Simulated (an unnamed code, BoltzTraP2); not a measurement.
# Strain and the band edges of MgPbSe2 (invented, alpha-NaFeO2 type)

What does a small strain do to the gap and valleys of MgPbSe2 (invented, alpha-NaFeO2 type)? The cell was relaxed beforehand at this level; its volume lies 6.6 % under that of the starting entry.

Main program and level: unnamed code; DFT LDA, scalar-relativistic, plane waves, PAW.

## 1. The starting structure

The structure is trigonal, space group R-3m (No. 166). Conventional cell: a = 4.033 Å, b = 4.033 Å, c = 20.118 Å, α = 90.00°, β = 90.00°, γ = 120.00°. Nearest to Mg lie 6 Se at 2.74 Å. Nearest to Pb lie 6 Se at 3.01 Å. Nearest to Se lie 3 Mg at 2.74 Å and 3 Pb at 3.01 Å. Farther neighbours and most contacts between anions are not listed.

## 2. Tighter thresholds

The runs that follow take small differences, which need a base closer to rest than an ordinary relaxation gives.

Contents of input.yaml:

```yaml
crystal:
  lattice:
    - [2.0165496309, 1.1642556372, 6.705997791]
    - [-2.0165496309, 1.1642556372, 6.705997791]
    - [0.0, -2.3285107796, 6.7059978769]
  atoms:
    - { symbol: Mg, position: [1.0, 0.0, 0.0] }
    - { symbol: Pb, position: [0.5, 0.5, 0.5] }
    - { symbol: Se, position: [0.2614441919, 0.2614441919, 0.2614441919] }
    - { symbol: Se, position: [0.7385558081, 0.7385558081, 0.7385558081] }
kpoints:
  mp_grid: { grid: [12, 12, 12] }
hamiltonian:
  xc: lda
scf:
  occupations: { method: fixed }
output:
  forces: true
  stress: true
  eigenvalues: true
relax:
  adjacent_minimum: "off"
  f_tol: 0.001
  max_steps: 60
  cell: { stress_tol: 0.01 }
```

On the command line:

```console
$ dft run input.yaml --threads 2 --pin off --max-ram 5120MiB --backend cpu --events-out ev --progress --plain --runs-dir out
```

Numbers of over 12 decimals in the logs are rounded to 6 here.

Output:

```text
[...]
cell:  # Å, volume = 94.4814 Å³
    - [2.016592, 1.164280, 6.706865]
    - [-2.016592, 1.164280, 6.706865]
    - [0, -2.328560, 6.706865]
  atoms:
    - { symbol: Mg, position: [1.0, 5.551115123125783e-17, 0.0] }
    - { symbol: Pb, position: [0.5, 0.5, 0.500000] }
    - { symbol: Se, position: [0.261438, 0.261438, 0.261438] }
    - { symbol: Se, position: [0.738562, 0.738562, 0.738562] }
[key lines of the parts left out:]
SCF converged after 6 iterations
Free energy (F): -24273.945289 eV
Fermi energy:    9.443372 eV
P = ⅓ Tr σ = -0.0036 GPa (-0.036 kbar)
```

Elapsed: 31 s, on 2 threads of Intel Xeon Platinum 8488C (Sapphire Rapids), shared host; peak memory 0.76 GiB; 61 s of CPU time.

Little changed from the start: no atom moved by 0.005 Å and no cell edge by 0.1 %.

Numbers from this step:

| Quantity | Value |
| --- | --- |
| free energy | -24273.9453 eV |
| pressure | -0.003597 GPa |
| energy per atom | -6068.4863 eV |
| volume per atom | 23.62 Å³ |
| VBM k | -0.5, -0.5, -0.5 |
| CBM k | 0, -0.5, -0.5 |
| gap on the ground-state mesh | 0.5452 eV |
| direct gap on the ground-state mesh | 0.7661 eV |

## 3. Curvature at the band edges

The curvature is taken from levels at small steps around each extremum, in 13 directions and at two step lengths.

Contents of input.yaml:

```yaml
crystal:
  lattice:
    - [2.0165921138, 1.1642801647, 6.7068645953]
    - [-2.0165921138, 1.1642801647, 6.7068645953]
    - [0.0, -2.3285598346, 6.7068646812]
  atoms:
    - { symbol: Mg, position: [1.0, 0.0, 0.0] }
    - { symbol: Pb, position: [0.5, 0.5, 0.5] }
    - { symbol: Se, position: [0.2614381799, 0.2614381799, 0.2614381799] }
    - { symbol: Se, position: [0.7385618201, 0.7385618201, 0.7385618201] }
kpoints:
  mp_grid: { grid: [12, 12, 12] }
hamiltonian:
  xc: lda
scf:
  occupations: { method: gaussian, width: 0.01 }
  n_extra_bands: 10
output:
  eigenvalues: true
  eigenstates:
    kpoints:
      - [0.0, -0.5, -0.5]
      - [0.002567605, -0.502567605, -0.5]
      - [0.001482408, -0.498517592, -0.502964814]
      - [0.008539445, -0.491460555, -0.491460555]
      - [0.002863791, -0.50076735, -0.50209644]
      - [0.00076735, -0.502863791, -0.49790356]
      - [0.00785387, -0.495777271, -0.4939617]
      - [-0.004222729, -0.50785387, -0.5060383]
      [... 204 more points cut here ...]
checkpoint:
  read: start.run
  write: ck
  compress: false
  write_wavefunctions: false
  write_every: 100000
```

Output:

```text
[...]
Crystal: 4 atoms, lattice volume = 94.481 Å³
Basis set: ecut = 420 eV, 1865 PW (Γ), FFT grids on a1−a3, a2−a3, a3
Bands: 38, of which v1, the nominal top of the filled ones, is band 28 counted from 1 (27 counted from 0)
Symmetry: 12 space group operations
[...]
k-points: 189 of 1728
[...]
--- Band table (eV; the first three rows and the last of 189) ---
  k-point 0: bands = [... 24 lower, 7.5474, 7.5474, 7.7229, 7.7229, 10.8012, 12.0110, 12.0110, 13.1824, ... 6 higher]
  k-point 1: bands = [... 24 lower, 7.4605, 7.6179, 7.6514, 8.0827, 11.0771, 11.5037, 12.1244, 13.8363, ... 6 higher]
  k-point 2: bands = [... 24 lower, 7.2522, 7.4589, 7.5278, 8.3795, 10.9901, 11.7097, 12.3802, 13.9780, ... 6 higher]
  k-point 188: bands = [... 24 lower, 7.3333, 7.9323, 7.9323, 9.4434, 10.2094, 12.3762, 12.3762, 12.8150, ... 6 higher]
[key lines of the parts left out:]
SCF converged after 3 iterations
Free energy (F): -24273.945289 eV
Fermi energy:    9.715863 eV
```

Wall time 17 s (2 threads); peak memory 0.74 GiB; 34 s of CPU time.

This step gave:

| Quantity | Value |
| --- | --- |
| gap | 0.5452 eV |
| least direct gap at the extrema | 0.7661 eV |

Principal masses from central differences at 0.008 and 0.03 1/Å; none where several bands meet, where no mass tensor could be fitted or where the gap at the point is too small for a parabola. Band extrema:

```
      band            point      k1    k2       k3  valleys in the zone  degeneracy  E - E_VBM (eV)  direct gap there (eV)  m1 (m_e)  m2 (m_e)  m3 (m_e)  DOS mass of one valley (m_e)  conductivity mass (m_e)  non-parabolicity (1/eV)
conduction                F       0  -0.5     -0.5                    3           1          0.5452                  2.329     0.133     0.202      2.18                         0.388                    0.232                        -
conduction                L       0     0     -0.5                    3           1          0.6442                  2.332     0.163     0.214     0.571                         0.271                    0.239                        -
conduction  (0.23,0.5,0.77)  0.2326  -0.5  -0.2326                    6           1          0.6586                  2.998     0.176     0.372     0.485                         0.317                    0.288                        -
   valence                T    -0.5  -0.5     -0.5                    1           1               0                 0.7661     0.118     0.451     0.451                         0.289                    0.233                     0.98
```

The refined gap is 0.545 eV, within a few meV of the value on the ground-state mesh. Spin–orbit coupling is left out, and with these heavy atoms it can move the edges and change the masses.

## 4. Strained cell: uniform, +0.5 %

Uniform scaling of the cell gives the volume potentials and the stiffness against it.

The cell differs from the one that the last finished run ended in (a 7.100 → 7.135 Å, b 7.100 → 7.135 Å, c 7.100 → 7.135 Å).

Contents of input.yaml:

```yaml
crystal:
  lattice:
    - [2.0266750744, 1.1701015655, 6.7403989182]
    - [-2.0266750744, 1.1701015655, 6.7403989182]
    - [0.0, -2.3402026337, 6.7403990046]
  atoms:
    - { symbol: Mg, position: [1.0, 0.0, 0.0] }
    - { symbol: Pb, position: [0.5, 0.5, 0.5] }
    - { symbol: Se, position: [0.2614381799, 0.2614381799, 0.2614381799] }
    - { symbol: Se, position: [0.7385618201, 0.7385618201, 0.7385618201] }
kpoints:
  mp_grid: { grid: [9, 9, 9] }
hamiltonian:
  xc: lda
scf:
  occupations: { method: gaussian, width: 0.01 }
  n_extra_bands: 7
output:
  forces: true
  stress: true
  eigenvalues: true
  eigenstates:
    kpoints:
      - [0.0, 0.5, 0.5]
      - [0.5, 0.0, 0.5]
      - [0.5, 0.5, 0.0]
      - [0.0, 0.0, 0.5]
      - [0.0, 0.5, 0.0]
      - [0.5, 0.0, 0.0]
      - [-0.232559207, 0.5, 0.232559207]
      - [-0.232559207, 0.232559207, 0.5]
      - [0.5, -0.232559207, 0.232559207]
      - [0.5, 0.5, 0.5]
  write_potential: true
  volumetric_format: npy
relax:
  adjacent_minimum: "off"
  f_tol: 0.002
  max_steps: 30
```

Output:

```text
[...]
--- Relaxed structure (3 steps of the walk, 3 accepted, 0 SCFs on fresh bases) ---
  F+E_penalty+E_count = -24273.94095109 eV   max|allowed force component| = 6.301e-5 eV/Å
  atoms:
    - { symbol: Mg, position: [1.0, -5.551115123125783e-17, 0.0] }
    - { symbol: Pb, position: [0.500000, 0.500000, 0.5] }
    - { symbol: Se, position: [0.261331, 0.261331, 0.261331] }
    - { symbol: Se, position: [0.738669, 0.738669, 0.738669] }
[key lines of the parts left out:]
SCF converged after 4 iterations
Free energy (F): -24273.940951 eV
Fermi energy:    9.451616 eV
P = ⅓ Tr σ = -0.9212 GPa (-9.212 kbar)
```

Elapsed: 15 s, on 2 threads; peak memory 0.59 GiB; 30 s of CPU time.

Hardly anything moved in the relaxation; the energy changed by under 0.2 meV an atom.

From the run's Fermi level; bands 1 to 28 are filled. Levels at the listed points:

```
     k1       k2      k3  band 26 (eV)  band 27 (eV)  band 28 (eV)  band 29 (eV)  band 30 (eV)  band 31 (eV)
      0      0.5     0.5        -3.562        -2.023        -1.984        0.3282         2.022         2.204
    0.5        0     0.5        -3.562        -2.023        -1.984        0.3282         2.022         2.204
    0.5      0.5       0        -3.562        -2.023        -1.984        0.3282         2.022         2.204
      0        0     0.5        -2.954        -2.905        -1.908        0.4211         2.418         3.014
      0      0.5       0        -2.954        -2.905        -1.908        0.4211         2.418         3.014
    0.5        0       0        -2.954        -2.905        -1.908        0.4211         2.418         3.014
-0.2326      0.5  0.2326        -3.147        -2.845        -2.539        0.4374         2.224         3.225
-0.2326   0.2326     0.5        -3.147        -2.845        -2.539        0.4374         2.224         3.225
    0.5  -0.2326  0.2326        -3.147        -2.845        -2.539        0.4374         2.224         3.225
    0.5      0.5     0.5        -1.718        -1.718       -0.2663        0.5058         2.682         2.682
```

The pressure is -0.92 GPa.

## 5. Strained cell: uniform, -0.5 %

The opposite sign, so that central differences cancel the even orders.

The cell differs from the one that the last finished run ended in (a 7.135 → 7.064 Å, b 7.135 → 7.064 Å, c 7.135 → 7.064 Å).

Changes to input.yaml since step 4:

```diff
@@ -2,5 +2,5 @@
   lattice:
-    - [2.0266750744, 1.1701015655, 6.7403989182]
-    - [-2.0266750744, 1.1701015655, 6.7403989182]
-    - [0.0, -2.3402026337, 6.7403990046]
+    - [2.0065091532, 1.1584587639, 6.6733302723]
+    - [-2.0065091532, 1.1584587639, 6.6733302723]
+    - [0.0, -2.3169170354, 6.6733303578]
   atoms:
```

Output:

```text
[...]
Crystal: 4 atoms, lattice volume = 93.071 Å³
Basis set: ecut = 420 eV, 1817 PW (Γ), FFT grids on a1−a2, a2, −a2+a3
Bands: 35, of which v1, the nominal top of the filled ones, is band 28 counted from 1 (27 counted from 0)
Symmetry: 12 space group operations
[...]
k-points: 85 of 729
[...]
--- Relaxed structure (3 steps of the walk, 3 accepted, 0 SCFs on fresh bases) ---
  F+E_penalty+E_count = -24273.94087123 eV   max|allowed force component| = 4.516e-6 eV/Å
  atoms:
    - { symbol: Mg, position: [1.0, 5.551115123125783e-17, 5.551115123125783e-17] }
    - { symbol: Pb, position: [0.500000, 0.500000, 0.500000] }
    - { symbol: Se, position: [0.261555, 0.261555, 0.261555] }
    - { symbol: Se, position: [0.738445, 0.738445, 0.738445] }
[key lines of the parts left out:]
SCF converged after 4 iterations
Free energy (F): -24273.940871 eV
Fermi energy:    9.923178 eV
P = ⅓ Tr σ = 0.9808 GPa (9.808 kbar)
```

The job ended after 15 s (2 threads; peak memory 0.57 GiB; 28 s of CPU time).

Hardly anything moved in the relaxation; the energy changed by under 0.2 meV an atom.

From the run's Fermi level; bands 1 to 28 are filled. Levels at the listed points:

```
     k1       k2      k3  band 26 (eV)  band 27 (eV)  band 28 (eV)  band 29 (eV)  band 30 (eV)  band 31 (eV)
      0      0.5     0.5        -3.711        -2.109        -2.069        0.2777         1.998         2.184
    0.5        0     0.5        -3.711        -2.109        -2.069        0.2777         1.998         2.184
    0.5      0.5       0        -3.711        -2.109        -2.069        0.2777         1.998         2.184
      0        0     0.5        -3.077        -3.034        -1.951         0.383          2.44         3.049
      0      0.5       0        -3.077        -3.034        -1.951         0.383          2.44         3.049
    0.5        0       0        -3.077        -3.034        -1.951         0.383          2.44         3.049
-0.2326      0.5  0.2326        -3.278        -2.961        -2.623        0.3953          2.23          3.26
-0.2326   0.2326     0.5        -3.278        -2.961        -2.623        0.3953          2.23          3.26
    0.5  -0.2326  0.2326        -3.278        -2.961        -2.623        0.3953          2.23          3.26
    0.5      0.5     0.5        -1.788        -1.788       -0.2153        0.5434           2.7           2.7
```

The pressure is 0.98 GPa.

## 6. Strained cell: along x, +0.5 %

A stretch along x gives the potentials and stresses for that axis.

The cell differs from the one that the last finished run ended in (a 7.064 → 7.102 Å, b 7.064 → 7.102 Å, c 7.064 → 7.100 Å).

Changes to input.yaml since step 5:

```diff
@@ -2,5 +2,5 @@
   lattice:
-    - [2.0065091532, 1.1584587639, 6.6733302723]
-    - [-2.0065091532, 1.1584587639, 6.6733302723]
-    - [0.0, -2.3169170354, 6.6733303578]
+    - [2.0266750744, 1.1642801647, 6.7068645953]
+    - [-2.0266750744, 1.1642801647, 6.7068645953]
+    - [0.0, -2.3285598346, 6.7068646812]
   atoms:
```

Output:

```text
[...]
Crystal: 4 atoms, lattice volume = 94.954 Å³
Basis set: ecut = 420 eV, 1865 PW (Γ), FFT grids on a1−a2, a2, −a2+a3
Bands: 35, of which v1, the nominal top of the filled ones, is band 28 counted from 1 (27 counted from 0)
Symmetry: 4 space group operations
[...]
k-points: 205 of 729
[...]
--- Relaxed structure (3 steps of the walk, 3 accepted, 0 SCFs on fresh bases) ---
  F+E_penalty+E_count = -24273.94438546 eV   max|allowed force component| = 6.793e-4 eV/Å
  atoms:
    - { symbol: Mg, position: [1.0, 0.0, -5.551115123125783e-17] }
    - { symbol: Pb, position: [0.5, 0.5, 0.500000] }
    - { symbol: Se, position: [0.261074, 0.261074, 0.262090] }
    - { symbol: Se, position: [0.738926, 0.738926, 0.737910] }
[key lines of the parts left out:]
SCF converged after 3 iterations
Free energy (F): -24273.944385 eV
Fermi energy:    9.605022 eV
P = ⅓ Tr σ = -0.3093 GPa (-3.093 kbar)
```

Elapsed: 34 s, on 2 threads; peak memory 0.79 GiB; 68 s of CPU time.

Hardly anything moved in the relaxation; the energy changed by under 0.2 meV an atom.

From the run's Fermi level; bands 1 to 28 are filled. Levels at the listed points:

```
     k1       k2      k3  band 26 (eV)  band 27 (eV)  band 28 (eV)  band 29 (eV)  band 30 (eV)  band 31 (eV)
      0      0.5     0.5        -3.606        -2.041        -2.003        0.3307         2.032         2.215
    0.5        0     0.5        -3.606        -2.041        -2.003        0.3307         2.032         2.215
    0.5      0.5       0        -3.645        -2.049        -2.028        0.3087         1.982         2.191
      0        0     0.5        -3.023        -2.975         -1.93        0.3876         2.425         3.009
      0      0.5       0        -2.988        -2.943        -1.908        0.4177         2.454         3.045
    0.5        0       0        -2.988        -2.943        -1.908        0.4177         2.454         3.045
-0.2326      0.5  0.2326         -3.18        -2.876         -2.56         0.435         2.236         3.224
-0.2326   0.2326     0.5        -3.182        -2.882        -2.549        0.4317         2.254         3.253
    0.5  -0.2326  0.2326         -3.18        -2.876         -2.56         0.435         2.236         3.224
    0.5      0.5     0.5        -1.753         -1.74       -0.2465        0.5104         2.664         2.697
```

## 7. Strained cell: along x, -0.5 %

The same strain reversed: the difference of the two runs gives the linear term.

The cell differs from the one that the last finished run ended in (γ 33.2 → 32.8°; other edges change by under 0.2 %).

Changes to input.yaml since step 6:

```diff
@@ -2,4 +2,4 @@
   lattice:
-    - [2.0266750744, 1.1642801647, 6.7068645953]
-    - [-2.0266750744, 1.1642801647, 6.7068645953]
+    - [2.0065091532, 1.1642801647, 6.7068645953]
+    - [-2.0065091532, 1.1642801647, 6.7068645953]
     - [0.0, -2.3285598346, 6.7068646812]
```

Output:

```text
[...]
Crystal: 4 atoms, lattice volume = 94.009 Å³
Basis set: ecut = 420 eV, 1849 PW (Γ), FFT grids on a1−a2, a2, −a2+a3
Bands: 35, of which v1, the nominal top of the filled ones, is band 28 counted from 1 (27 counted from 0)
Symmetry: 4 space group operations
[...]
k-points: 205 of 729
[...]
--- Relaxed structure (3 steps of the walk, 3 accepted, 0 SCFs on fresh bases) ---
  F+E_penalty+E_count = -24273.94438000 eV   max|allowed force component| = 3.770e-4 eV/Å
  atoms:
    - { symbol: Mg, position: [1.0, 5.551115123125783e-17, -5.551115123125783e-17] }
    - { symbol: Pb, position: [0.500000, 0.500000, 0.500000] }
    - { symbol: Se, position: [0.261801, 0.261801, 0.260817] }
    - { symbol: Se, position: [0.738199, 0.738199, 0.739183] }
[key lines of the parts left out:]
SCF converged after 4 iterations
Free energy (F): -24273.944380 eV
Fermi energy:    9.754400 eV
P = ⅓ Tr σ = 0.3117 GPa (3.117 kbar)
```

The job ended after 34 s (2 threads; peak memory 0.79 GiB).

No atom moved by 0.005 Å in the relaxation.

From the run's Fermi level; bands 1 to 28 are filled. Levels at the listed points:

```
     k1       k2      k3  band 26 (eV)  band 27 (eV)  band 28 (eV)  band 29 (eV)  band 30 (eV)  band 31 (eV)
      0      0.5     0.5        -3.653         -2.08        -2.037        0.2868         1.999         2.186
    0.5        0     0.5        -3.653         -2.08        -2.037        0.2868         1.999         2.186
    0.5      0.5       0        -3.616        -2.072        -2.011        0.3082         2.051         2.211
      0        0     0.5        -2.995        -2.951        -1.917        0.4294         2.444         3.066
      0      0.5       0        -3.031        -2.985        -1.939        0.3987         2.415          3.03
    0.5        0       0        -3.031        -2.985        -1.939        0.3987         2.415          3.03
-0.2326      0.5  0.2326        -3.232        -2.917         -2.59        0.4097         2.229         3.272
-0.2326   0.2326     0.5        -3.229        -2.911        -2.602        0.4133         2.211         3.243
    0.5  -0.2326  0.2326        -3.232        -2.917         -2.59        0.4097         2.229         3.272
    0.5      0.5     0.5        -1.754         -1.74       -0.2253        0.5497         2.697         2.731
```

[end of part 1 of 2]

[Launcher and loader lines and one remark on files are left out of these logs.]

[Logs are printed without paths, hosts, clocks, repeated set-up lines and the standing remarks that a program may print on its own settings, such as how far it seeks lower states.]

[Hosts, paths, dates, database ids (printed as entryN), source tags and the programs' standing remarks are cut or masked in the printed files.]
